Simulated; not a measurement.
# linear Si chain under tension and compression

Does stretching change the magnetism or the channel count of the linear Si chain?

Main program and level: unnamed code; DFT RPBE, plane waves, PAW; relaxation of a chain's period, in the first sound run; inputs show where later runs differ.

### 1. The structure

The cell holds 1 atom: 1 Si. Cell: a = 7.500 Å, b = 7.500 Å, c = 2.065 Å, α = 90.0°, β = 90.0°, γ = 90.0°. Vacuum lies along a and b. The structure's axis is c.

### 2. The relaxed wire

Band widths follow the bond lengths, so the chain is relaxed first. The atoms and the third cell vector are free; the box across stays fixed as vacuum. Moments are seeded so that a magnetic state can form if it lies lower. A Fermi-Dirac smearing is set since the result may be a metal. The pressure printed is a third of the stress's trace over the whole box, vacuum included; only the stress along the axis is relaxed.

Input file input.yaml:

```yaml
crystal:
  lattice:
    - [7.5, 0.0, 0.0]
    - [0.0, 7.5, 0.0]
    - [0.0, 0.0, 2.0646]
  atoms:
    - { symbol: Si, position: [0.5, 0.5, 0.0], spin: 0.3 }
magnetization:
  spin_polarized: true
kpoints:
  mp_grid: { grid: [1, 1, 39] }
scf:
  occupations: { method: fermi_dirac, width: 0.05 }
hamiltonian:
  xc: rpbe
relax:
  cell: { fix: [a, b, alpha, beta, gamma] }
  max_steps: 60
```

The run is started by

```bash
$ dft run input.yaml --threads 4 --pin off --max-ram 8192MiB --backend cpu --events-out ev --progress --plain --runs-dir out
```

Numbers of over 12 decimals in the logs are rounded to 6 here.

The program printed:

```text
Engine: dft, aarch64-unknown-linux-gnu
Pseudopotentials: kind: paw
Pseudopotential: Si, paw, valence charge 4, recommended cutoff 420 eV (normal), Si.paw
Functional definition: RPBE
  parameter kappa = 0.804
  parameter beta = 0.066725
  exchange = rpbe_x(kappa = kappa, mu = beta*pi^2/3)
  correlation = pbe_c(beta = beta)
Crystal: 1 atoms, lattice volume = 116.134 Å³
Basis set: ecut = 420 eV, 2279 PW (Γ), exchange–correlation on 108×108×30 points (8 copies of the dense FFT grid, shifted against one another)
Bands: 7, of which v1, the nominal top of the filled ones, is band 2 counted from 1 (1 counted from 0)
Symmetry: 16 space group operations
Space group: P4/mmm (ITA 123), of the structure as read, at distance tolerance 4.9e-5 Å
Magnetic group: BNS 123.339 (UNI 999), of the structure as read, at distance tolerance 4.9e-5 Å
k-points: 20 of 39
Non-local potential: Si, projectors of the file, l = 0: 2, l = 1: 2, l = 2: 2
PAW form: soft (Blöchl's): semilocal exchange-correlation on the pseudo side does not see the compensation charge
PAW frozen core: Si, regenerated for the run's functional, and the local potential with it (the file was generated under x = pbe(κ = 0.804, μ = 0.219515), c = pbe(β = 0.066725))
PAW one-centre angular grid: Si, 110 points (default); XC on 64 Gauss nodes
Initial density: superposition of atomic densities (neutral atoms: chi_scale 0, normalization atom)
Starting moments: Σ|m| = 0.3 μB on 1 of 1 site
Initial wavefunctions: pseudopotential atomic-orbital guess
Functional: x = rpbe, c = pbe(β = 0.066725)
SCF iter   1: F=—  HF=-637.088950 eV  |F-HF|=—  |Δ(HF+E_count)|=         —  Δρ=1.08e-2 (↑8.56e-3 ↓1.08e-2)  dr2=5.22e-1  dr2_m=4.86e-3  M=0.114 μB ∫|m|=0.114 μB  β_m=0.30  ethr=3.10e-3  ⟨swp⟩=6.4  Hψ=3093  notcnv=0
preconditioner: auto → LDOS  [metal: Δε(μ)=0.043 eV  Ē_g=8.889 eV  σ=0.050 eV  W_gap=0.21  n_scr=8 (ndim 8)  ℏωp=5.9 eV  f_vac=0.507  D(μ)=1.17/eV (n_scr^D=8)]
spin=Collinear: LDOS preconditioning applied to the charge; magnetization (m = ρ↑ − ρ↓) channel mixes plain (no charge-response kernel on spin).
SCF iter   2: F=—  HF=-636.981695 eV  |F-HF|=—  |Δ(HF+E_count)|=   1.07e-1  Δρ=7.26e-3 (↑5.50e-3 ↓7.26e-3)  dr2=2.36e-1  dr2_m=3.42e-3  M=0.085 μB ∫|m|=0.085 μB  β_m=0.30  ethr=3.10e-3  ⟨swp⟩=1.9  Hψ=712  notcnv=0  defer=19
preconditioner: auto → none  [insulator: Δε(μ)=0.111 eV  Ē_g=8.929 eV  σ=0.050 eV  W_gap=0.50  n_scr=8 (ndim 8)  ℏωp=6.0 eV  f_vac=0.525  D(μ)=0.92/eV (n_scr^D=8)  ε∞_Penn≈1.5]
SCF iter   3: F=—  HF=-636.895376 eV  |F-HF|=—  |Δ(HF+E_count)|=   8.63e-2  Δρ=2.12e-3 (↑2.12e-3 ↓1.79e-3)  dr2=6.23e-3  dr2_m=2.16e-3  M=0.065 μB ∫|m|=0.066 μB  β_m=0.30  ethr=3.10e-3  ⟨swp⟩=2.5  Hψ=525  notcnv=0  defer=19
SCF iter   4: F=—  HF=-636.901176 eV  |F-HF|=—  |Δ(HF+E_count)|=   5.80e-3  Δρ=1.41e-3 (↑1.03e-3 ↓1.41e-3)  dr2=2.07e-3  dr2_m=1.28e-3  M=0.055 μB ∫|m|=0.056 μB  β_m=0.30  ethr=1.56e-4  ⟨swp⟩=2.8  Hψ=512  notcnv=0  defer=20
SCF iter   5: F=—  HF=-636.903469 eV  |F-HF|=—  |Δ(HF+E_count)|=   2.29e-3  Δρ=8.62e-4 (↑8.62e-4 ↓8.32e-4)  dr2=1.48e-5  dr2_m=7.60e-4  M=0.048 μB ∫|m|=0.049 μB  β_m=0.30  ethr=5.19e-5  ⟨swp⟩=2.6  Hψ=506  notcnv=0  defer=20
SCF iter   6: F=—  HF=-636.904205 eV  |F-HF|=—  |Δ(HF+E_count)|=   7.36e-4  Δρ=6.64e-4 (↑6.64e-4 ↓6.50e-4)  dr2=4.27e-6  dr2_m=4.58e-4  M=0.042 μB ∫|m|=0.044 μB  β_m=0.30  ethr=3.70e-7  ⟨swp⟩=2.5  Hψ=450  notcnv=0  defer=20
SCF iter   7: F=—  HF=-636.904659 eV  |F-HF|=—  |Δ(HF+E_count)|=   4.54e-4  Δρ=5.16e-4 (↑5.13e-4 ↓5.16e-4)  dr2=2.04e-7  dr2_m=2.82e-4  M=0.038 μB ∫|m|=0.040 μB  β_m=0.30  ethr=1.07e-7  ⟨swp⟩=2.1  Hψ=399  notcnv=0  defer=20
Mixer restart at iter 7: flushing history
spin-set hold released at iteration 7 (site moments contracting): the magnetisation degrees of freedom join the quasi-Newton model from the next iteration; the mixer history was flushed
SCF iter   8: F=—  HF=-636.904934 eV  |F-HF|=—  |Δ(HF+E_count)|=   2.76e-4  Δρ=4.09e-4 (↑4.09e-4 ↓4.09e-4)  dr2=5.47e-8  dr2_m=1.78e-4  M=0.034 μB ∫|m|=0.036 μB  β_m=0.57  ethr=5.09e-9  ⟨swp⟩=2.8  Hψ=398  notcnv=0  defer=20
SCF iter   9: F=—  HF=-636.905457 eV  |F-HF|=—  |Δ(HF+E_count)|=   5.22e-4  Δρ=1.29e-4 (↑1.28e-4 ↓1.29e-4)  dr2=9.39e-9  dr2_m=1.76e-5  M=0.018 μB ∫|m|=0.020 μB  β_m=0.82  ethr=1.37e-9  ⟨swp⟩=4.1  Hψ=516  notcnv=0  defer=20
SCF iter  10: F=—  HF=-636.905615 eV  |F-HF|=—  |Δ(HF+E_count)|=   1.58e-4  Δρ=4.60e-5 (↑4.60e-5 ↓4.54e-5)  dr2=9.94e-8  dr2_m=2.21e-6  M=0.007 μB ∫|m|=0.008 μB  β_m=0.91  ethr=2.35e-10  ⟨swp⟩=4.8  Hψ=582  notcnv=0  defer=20
SCF iter  11: F=—  HF=-636.905635 eV  |F-HF|=—  |Δ(HF+E_count)|=   1.96e-5  Δρ=3.58e-6 (↑3.58e-6 ↓2.74e-6)  dr2=8.58e-8  dr2_m=3.60e-9  M=0.000 μB ∫|m|=0.000 μB  β_m=0.78  ethr=2.35e-10  ⟨swp⟩=6.4  Hψ=852  notcnv=0
SCF iter  12: F=—  HF=-636.905635 eV  |F-HF|=—  |Δ(HF+E_count)|=   8.71e-9  Δρ=9.28e-7 (↑7.12e-7 ↓9.28e-7)  dr2=2.48e-10  dr2_m=6.76e-10  M=0.000 μB ∫|m|=0.000 μB  β_m=0.88  ethr=2.35e-10  ⟨swp⟩=4.2  Hψ=658  notcnv=0
SCF iter  13: F=—  HF=-636.905635 eV  |F-HF|=—  |Δ(HF+E_count)|=   5.45e-9  Δρ=1.86e-7 (↑1.86e-7 ↓1.37e-7)  dr2=5.17e-12  dr2_m=2.72e-11  M=0.000 μB ∫|m|=0.000 μB  β_m=0.94  ethr=6.20e-12  ⟨swp⟩=3.2  Hψ=575  notcnv=0
SCF iter  14: F=-636.905635 eV  HF=-636.905635 eV  |F-HF|=2.05e-12  |Δ(HF+E_count)|=  1.89e-10  Δρ=2.18e-8 (↑2.06e-8 ↓2.18e-8)  dr2=3.49e-14  dr2_m=4.68e-13  M=0.000 μB ∫|m|=0.000 μB  ethr=1.00e-12  ⟨swp⟩=2.5  Hψ=501  notcnv=0
WARN: the starting moments were not kept: the SCF closed with an absolute magnetisation of 1.3e-6 μB, where they sum to 0.3 μB in size (1 site). That is at most 0.1 of that sum. Measured as dr2_m measures the in/out step, that magnetisation stands 3.0e-13 eV from none, at or under the dr2_threshold of 1.0e-7 eV: it is no larger than a step whose dr2_m would equal this threshold. The system may hold no moment; this SC [...]
SCF 1 converged in 14 iterations: F = -636.905635 eV  dr2 = 3.49e-14
  greatest PAW one-centre occupation: 0.640 electrons in one spin orbital (limit 2), on the Si atom at site 0 (counted from 0), in its partial waves of l = 0
relax step   1: F+E_penalty+E_count = -636.90563462 eV  Δ(F+E_penalty+E_count) = +0.000e0 eV  max|allowed force component| = 0.000e0 eV/Å  Δτ_max = 0.0000 Å  P = +1.216 GPa  Ω = 116.134 Å³  fix = [a, b, alpha, beta, gamma]  reactions: a +0.163, b +0.163 GPa  (14 SCF iters, dr2 threshold 1.00e-7 eV, accepted)
Crystal: 1 atoms, lattice volume = 118.810 Å³
Basis set: ecut = 420 eV, 2335 PW (Γ), exchange–correlation on 108×108×30 points (8 copies of the dense FFT grid, shifted against one another)
[...]
SCF 3 converged in 8 iterations: F = -637.005380 eV  dr2 = 2.95e-11
  greatest PAW one-centre occupation: 0.683 electrons in one spin orbital (limit 2), on the Si atom at site 0 (counted from 0), in its partial waves of l = 0
relax step   3: F+E_penalty+E_count = -637.00537999 eV  Δ(F+E_penalty+E_count) = -5.281e-2 eV  max|allowed force component| = 0.000e0 eV/Å  Δτ_max = 0.0000 Å  P = +0.222 GPa  Ω = 124.471 Å³  energy of the carried Pulay correction = -1.184e-4 eV  fix = [a, b, alpha, beta, gamma]  reactions: a +0.159, b +0.159 GPa  (8 SCF iters, dr2 threshold 1.00e-7 eV, accepted)
[...]
relax step   4: F+E_penalty+E_count = -637.00714404 eV  Δ(F+E_penalty+E_count) = -1.764e-3 eV  max|allowed force component| = 0.000e0 eV/Å  Δτ_max = 0.0000 Å  P = +0.167 GPa  Ω = 125.519 Å³  energy of the carried Pulay correction = -1.324e-4 eV  fix = [a, b, alpha, beta, gamma]  reactions: a +0.158, b +0.158 GPa  (8 SCF iters, dr2 threshold 1.00e-7 eV, accepted)
[...]
relax step   5: F+E_penalty+E_count = -637.00675094 eV  Δ(F+E_penalty+E_count) = +3.931e-4 eV  max|allowed force component| = 0.000e0 eV/Å  Δτ_max = 0.0000 Å  P = -0.017 GPa  Ω = 126.711 Å³  energy of the carried Pulay correction = -1.480e-4 eV  fix = [a, b, alpha, beta, gamma]  (8 SCF iters, dr2 threshold 8.66e-8 eV, rejected (line search))
[...]
relax step   6: F+E_penalty+E_count = -637.00745789 eV  Δ(F+E_penalty+E_count) = -3.138e-4 eV  max|allowed force component| = 0.000e0 eV/Å  Δτ_max = 0.0000 Å  P = +0.124 GPa  Ω = 125.921 Å³  energy of the carried Pulay correction = -1.377e-4 eV  fix = [a, b, alpha, beta, gamma]  reactions: a +0.158, b +0.158 GPa  (7 SCF iters, accepted)
[...]
relax step   7: F+E_penalty+E_count = -637.00747928 eV  Δ(F+E_penalty+E_count) = -2.139e-5 eV  max|allowed force component| = 0.000e0 eV/Å  Δτ_max = 0.0000 Å  P = +0.103 GPa  Ω = 126.064 Å³  energy of the carried Pulay correction = -1.396e-4 eV  fix = [a, b, alpha, beta, gamma]  reactions: a +0.158, b +0.158 GPa  (6 SCF iters, dr2 threshold 8.05e-9 eV, accepted)
Initial wavefunctions: pseudopotential atomic-orbital guess (no wavefunctions were taken with the density)
iter 1 solved again at ethr=1.74e-6 eV; its pass at ethr=3.10e-3 eV (dr2=6.98e-5 eV) is discarded
SCF iter   1: F=—  HF=-637.008055 eV  |F-HF|=—  |Δ(HF+E_count)|=         —  Δρ=2.60e-5 (↑2.60e-5 ↓2.60e-5)  dr2=2.99e-7  dr2_m=1.80e-12  M=-0.000 μB ∫|m|=0.000 μB  β_m=0.30  ethr=1.74e-6  ⟨swp⟩=2.7  Hψ=3778  notcnv=0
eigensolver tolerance schedule: the retry pair's looser diagonalisation over-reported the residual by 232.29 of it (diagonalisation noise at 0.15 of the residual, at the tolerance the schedule requests for it); recorded, not acted on — ethr = c·dr2/N_el stays at c = 1.0e-1
preconditioner: auto → none  [insulator: Δε(μ)=0.305 eV  Ē_g=9.357 eV  σ=0.050 eV  W_gap=0.76  n_scr=8 (ndim 8)  ℏωp=6.6 eV  f_vac=0.558  D(μ)=0.86/eV (n_scr^D=4)  ε∞_Penn≈1.5]
SCF iter   2: F=—  HF=-637.008056 eV  |F-HF|=—  |Δ(HF+E_count)|=   4.89e-7  Δρ=1.84e-5 (↑1.84e-5 ↓1.84e-5)  dr2=1.50e-7  dr2_m=1.36e-12  M=-0.000 μB ∫|m|=0.000 μB  β_m=0.65  ethr=7.48e-9  ⟨swp⟩=2.2  Hψ=356  notcnv=0
SCF iter   3: F=—  HF=-637.008057 eV  |F-HF|=—  |Δ(HF+E_count)|=   1.46e-6  Δρ=9.28e-7 (↑9.28e-7 ↓9.19e-7)  dr2=4.54e-9  dr2_m=2.11e-13  M=-0.000 μB ∫|m|=0.000 μB  β_m=0.51  ethr=3.74e-9  ⟨swp⟩=2.0  Hψ=366  notcnv=0
SCF iter   4: F=—  HF=-637.008057 eV  |F-HF|=—  |Δ(HF+E_count)|=  4.41e-11  Δρ=5.69e-7 (↑5.69e-7 ↓5.60e-7)  dr2=1.54e-9  dr2_m=1.78e-13  M=-0.000 μB ∫|m|=0.000 μB  β_m=0.76  ethr=1.13e-10  ⟨swp⟩=1.0  Hψ=280  notcnv=0
SCF iter   5: F=—  HF=-637.008057 eV  |F-HF|=—  |Δ(HF+E_count)|=  8.52e-10  Δρ=4.34e-8 (↑4.25e-8 ↓4.34e-8)  dr2=7.85e-12  dr2_m=5.28e-14  M=-0.000 μB ∫|m|=0.000 μB  β_m=0.88  ethr=3.84e-11  ⟨swp⟩=2.0  Hψ=358  notcnv=0
SCF iter   6: F=—  HF=-637.008058 eV  |F-HF|=—  |Δ(HF+E_count)|=   1.21e-6  Δρ=2.81e-8 (↑2.59e-8 ↓2.81e-8)  dr2=1.08e-11  dr2_m=1.47e-14  M=-0.000 μB ∫|m|=0.000 μB  β_m=0.88  ethr=1.00e-12  ⟨swp⟩=3.1  Hψ=456  notcnv=0
SCF iter   7: F=-637.008058 eV  HF=-637.008058 eV  |F-HF|=7.84e-11  |Δ(HF+E_count)|=  7.90e-11  Δρ=1.97e-8 (↑1.64e-8 ↓1.97e-8)  dr2=3.19e-12  dr2_m=9.51e-15  M=-0.000 μB ∫|m|=0.000 μB  ethr=1.00e-12  ⟨swp⟩=4.0  Hψ=950  notcnv=0
the starting moments were not kept: the SCF closed with an absolute magnetisation of 2.8e-7 μB, where they sum to 0.3 μB in size (1 site). That is at most 0.1 of that sum. Measured as dr2_m measures the in/out step, that magnetisation stands 9.9e-15 eV from none, at or under the dr2_threshold of 1.0e-11 eV: it is no larger than a step whose dr2_m would equal this threshold.
SCF 8 converged in 7 iterations: F = -637.008058 eV  dr2 = 3.19e-12
relax step   8: F+E_penalty+E_count = -637.00805836 eV  Δ(F+E_penalty+E_count) = -5.791e-4 eV  max|allowed force component| = 0.000e0 eV/Å  Δτ_max = 0.0000 Å  P = +0.110 GPa  Ω = 126.064 Å³  fix = [a, b, alpha, beta, gamma]  reactions: a +0.160, b +0.160 GPa  stress off target by 1.11e-2 GPa on what of the cell is left free  SCF on the basis re-selected at this cell (its energy is not comparable with the rows above)  (7 SCF iters)
basis re-selected at this cell: Δ(F+E_penalty+E_count) = -5.791e-4 eV, ΔP = +0.007 GPa vs the last step (what re-selecting the basis moved, of the pressure what is left beyond the Pulay correction that the steps carried, after the strain that the cell walked since its last selection, with what the two solves' SCF thresholds leave and, on support functions, any second-order correction that the steps lacked; it is no measure of the basis error at this ecutwfc). This SCF's stress stands 1.11e-2 GPa from its target on what of the cell is left free (relax.cell.stress_tol is 5.00e-2 GPa) and its largest allowed force component is 0.00e0 eV/Å (relax.f_tol is 1.00e-2 eV/Å): [rest of the remark cut]
SCF converged after 7 iterations
Magnetization: -0.0000 μB (2.0000 up, 2.0000 down)
Absolute magnetization: 0.0000 μB (∫|ρ↑−ρ↓|, with the PAW one-centre terms)
Spin contamination: 0.0000 ħ² per cell (⟨S²⟩ above its minimum at these occupations)
Per-site moments (μB) at R_I (Å): [(-7.547811655768863e-8, 0.924467)]
Free energy (F): -637.008058 eV
Harris-Foulkes:  -637.008058 eV  (|F-HF|=7.84e-11)
Internal energy: -637.000916 eV  (E = F + TS)
E sigma→0 (E₀):  -637.004487 eV
Entropy (-TS):   -0.007142 eV (-7.142 meV/atom)
Fermi energy:    -3.280561 eV
--- Per-component energies (eV) ---
  E_band       = -28.627860
  E_kinetic    = 36.773039
  E_local      = -171.485012  (includes V_loc(G=0)·N_el)
  E_nonlocal   = 25.848123
  E_hartree    = 62.726305
  E_xc         = -53.178094
  E_vxc        = -43.531612  (∫ρ·V_xc dr)
  E_paw        = -515.194575  (= ΣΔE_a)
  E_vpaw       = -1.685039  (= ΣTr[D̂ρ^β])
  E_aug_tail   = 0.000008  (compensation charges beyond the density's cutoff)
  E_ewald      = -22.466727
  E_core_change = -0.023983  (= ΣΔE_core)
  E_smearing   = -0.007142  (= −TS)
  E_closure    = -0.000000  (closes the sum)
  Σ components = -637.008058   (vs F -637.008058, Δ=0.00e0)
--- Forces (eV/Å), atoms counted from 1 ---
  atom   1  Si     0.00000000     0.00000000     0.00000000
  max |Σ_I F_I| component: 1.58e-30 eV/Å
--- Stress (GPa, compression-positive) ---
        0.159633       0.000000       0.000000
        0.000000       0.159633       0.000000
        0.000000       0.000000       0.011103
  P = ⅓ Tr σ = 0.1101 GPa (1.101 kbar)
--- Relaxed structure (7 steps of the walk, 6 accepted, 1 SCFs on fresh bases) ---
  F+E_penalty+E_count = -637.00805836 eV   max|allowed force component| = 0.000e0 eV/Å   (the final SCF, on the basis selected at the relaxed cell)
  cell:  # Å, volume = 126.0636 Å³
    - [7.5, 0.0, 0.0]
    - [0.0, 7.5, 0.0]
    - [0.0, 0.0, 2.241131]
  atoms:
    - { symbol: Si, position: [0.5, 0.5, 0.0] }
```

The job ended after 5.5 s (4 threads of Arm Neoverse V2, shared host; peak memory 0.35 GiB; 20 s of CPU time).

Relaxation path:

```tsv
step	energy less that of the first step (eV)	largest force component (eV/Å)	pressure (GPa)	volume (Å³)
1	0.0000	0.0000	1.22	116.13
2	-0.0469	0.0000	0.92	118.81
3	-0.0997	0.0000	0.22	124.47
4	-0.1015	0.0000	0.17	125.52
5	-0.1011	0.0000	-0.02	126.71
6	-0.1018	0.0000	0.12	125.92
7	-0.1018	0.0000	0.10	126.06
8*	-0.1024	0.0000	0.11	126.06
```

Relaxation steps marked * repeat the geometry before them on a plane-wave basis chosen anew for their cell, so energy and pressure can jump there. Relaxation step 5 was tried and not accepted.

```tsv
cell as run	before	after	change
c (Å)	2.065	2.241	+8.6 %
```

Final coordinates:

```xyz
1
Lattice="7.5000 0.0000 0.0000 0.0000 7.5000 0.0000 0.0000 0.0000 2.2411" Properties=species:S:1:pos:R:3
Si    3.7500    3.7500    0.0000
```

This step gave:

| Item | Value |
| --- | --- |
| energy at zero smearing | -637.0045 eV |
| cell length along the wire | 2.241 Å |

The cell's length comes to 2.241 Å with no moment.

### 3. At a set period, period over the relaxed period 0.88, k-mesh 1×1×41

This step: DFT RPBE, plane waves, PAW; channels and complex bands of a perfect chain.

The period is set to 0.88 times the relaxed one: shorter bonds widen the bands.

The cell differs from the one that the last finished run ended in (c 2.241 → 1.972 Å).

input.yaml, the sections that differ from step 2:

```yaml
crystal:
  lattice:
    - [7.5, 0.0, 0.0]
    - [0.0, 7.5, 0.0]
    - [0.0, 0.0, 1.972195558]
  atoms:
    - { symbol: Si, position: [0.5, 0.5, 0.0], spin: 0.3 }
kpoints:
  mp_grid: { grid: [1, 1, 41] }
output:
  transmission:
    e_range: [-2, 2]
    de: 0.035
    kmesh: [1, 1]
    reduced_basis: true
    leads: [[0, 0]]
  stress: true
# magnetization, scf, hamiltonian: as in step 2
# relax: removed
```

The program printed:

```text
[...]
Crystal: 1 atoms, lattice volume = 110.936 Å³
Basis set: ecut = 420 eV, 2159 PW (Γ)
Bands: 7, of which v1, the nominal top of the filled ones, is band 2 counted from 1 (1 counted from 0)
Symmetry: 16 space group operations
[...]
k-points: 21 of 41
[...]
Starting moments: Σ|m| = 0.3 μB on 1 of 1 site
[...]
SCF iter   1: F=—  HF=-636.992659 eV  |F-HF|=—  |Δ(HF+E_count)|=         —  Δρ=1.31e-2 (↑1.09e-2 ↓1.31e-2)  dr2=7.40e-1  dr2_m=8.53e-3  M=0.058 μB ∫|m|=0.059 μB  β_m=0.30  ethr=3.10e-3  ⟨swp⟩=6.4  Hψ=3230  notcnv=0
[...]
SCF iter  13: F=-636.720413 eV  HF=-636.720413 eV  |F-HF|=4.55e-13  |Δ(HF+E_count)|=  2.73e-11  Δρ=1.77e-8 (↑1.77e-8 ↓1.77e-8)  dr2=1.07e-13  dr2_m=3.00e-13  M=0.000 μB ∫|m|=0.000 μB  ethr=1.00e-12  ⟨swp⟩=2.0  Hψ=501  notcnv=0
SCF 1 converged in 13 iterations: F = -636.720413 eV  dr2 = 1.07e-13
[...]
transmission: 6 of 36 steps passed
transmission: 9 of 36 steps passed
[...]
transmission: 36 of 36 steps passed
SCF converged after 13 iterations
Magnetization: 0.0000 μB (2.0000 up, 2.0000 down)
Absolute magnetization: 0.0000 μB (∫|ρ↑−ρ↓|, with the PAW one-centre terms)
[...]
Per-site moments (μB) at R_I (Å): [(1.7595893685957248e-7, 0.813531)]
Free energy (F): -636.720413 eV
[...]
Internal energy: -636.714871 eV  (E = F + TS)
E sigma→0 (E₀):  -636.717642 eV
Entropy (-TS):   -0.005542 eV (-5.542 meV/atom)
Fermi energy:    -2.938185 eV
[...]
--- Stress (GPa, compression-positive) ---
        0.160352       0.000000       0.000000
        0.000000       0.160352       0.000000
        0.000000       0.000000       9.468473
  P = ⅓ Tr σ = 3.2631 GPa (32.631 kbar)
--- Band table (eV; the first three rows and the last of 42) ---
[...]
--- Transmission ---
  basis      : 497 plane waves across, 3 finite elements along
  points     : 1, standing for a mesh of 1 x 1
  filling    : by the input's occupations and mesh, since the crystals that have channels conduct as metals do. If one of these is a semiconductor, that mesh has misplaced its level
  energies   : 115 from -2.000000 to 1.990000 eV about the Fermi level, 0.035000 eV apart; the leads are filled to 0.000000 eV, and channels, transmission and decay are at -0.005000 eV
  crystal 0  : Si1, at the sites [0, 0], period 1.9722 Å: whole cells are its period
    offset         : up to 0.0000 Å between an atom of the period and one for which it stands
    filled         : 50.8 meV under the level at which it is neutral
    channels       : 2.000000e0 up, 2.000000e0 down
    conductance    : 2.7549e14 S/m² at 300 K; may be off by some 0.0 % by where its bands' edges are placed, 0.0 % from the distance to neutral
```

Wall time 12 s (4 threads); peak memory 0.39 GiB; 40 s of CPU time.

Numbers from this step:

```yaml
energy_at_zero_smearing: -636.7176 eV
channels_at_the_energy_nearest_the_fermi_level_spin_up: 2
channels_at_the_energy_nearest_the_fermi_level_spin_down: 2
conductance_of_the_lead_as_this_run_defines_it: 2.000 G₀
band_gap: 0 eV
```

Open channels of the lead against energy, zero at the Fermi level:

```tsv
energy (eV)	spin up	spin down
-2.00	2	2
-1.90	2	2
-1.79	2	2
-1.69	2	2
-1.58	2	2
-1.48	2	2
-1.37	2	2
-1.23	2	2
-1.12	2	2
-1.02	2	2
-0.92	2	2
-0.81	2	2
-0.70	2	2
-0.60	2	2
-0.49	2	2
-0.39	2	2
-0.28	2	2
-0.18	2	2
-0.07	2	2
-0.01	2	2
0.07	2	2
0.17	2	2
0.28	2	2
0.38	2	2
0.48	2	2
0.59	2	2
0.69	2	2
0.80	2	2
0.91	3	3
1.01	3	3
1.11	3	3
1.22	3	3
1.36	3	3
1.47	3	3
1.57	3	3
1.68	3	3
1.78	3	3
1.89	3	3
1.99	3	3
```

At the computed energy nearest the Fermi level there are 2 spin-up and 2 spin-down channels, and the thermal average gives 2.00 G₀.

(Part 1 of 2 ends here.)

[Logs are printed without paths, hosts, clocks, repeated set-up lines and the standing remarks that a program may print on its own settings, such as how far it seeks lower states.]

[Hosts, paths, dates, database ids (printed as entryN), source tags and the programs' standing remarks are cut or masked in the printed files.]
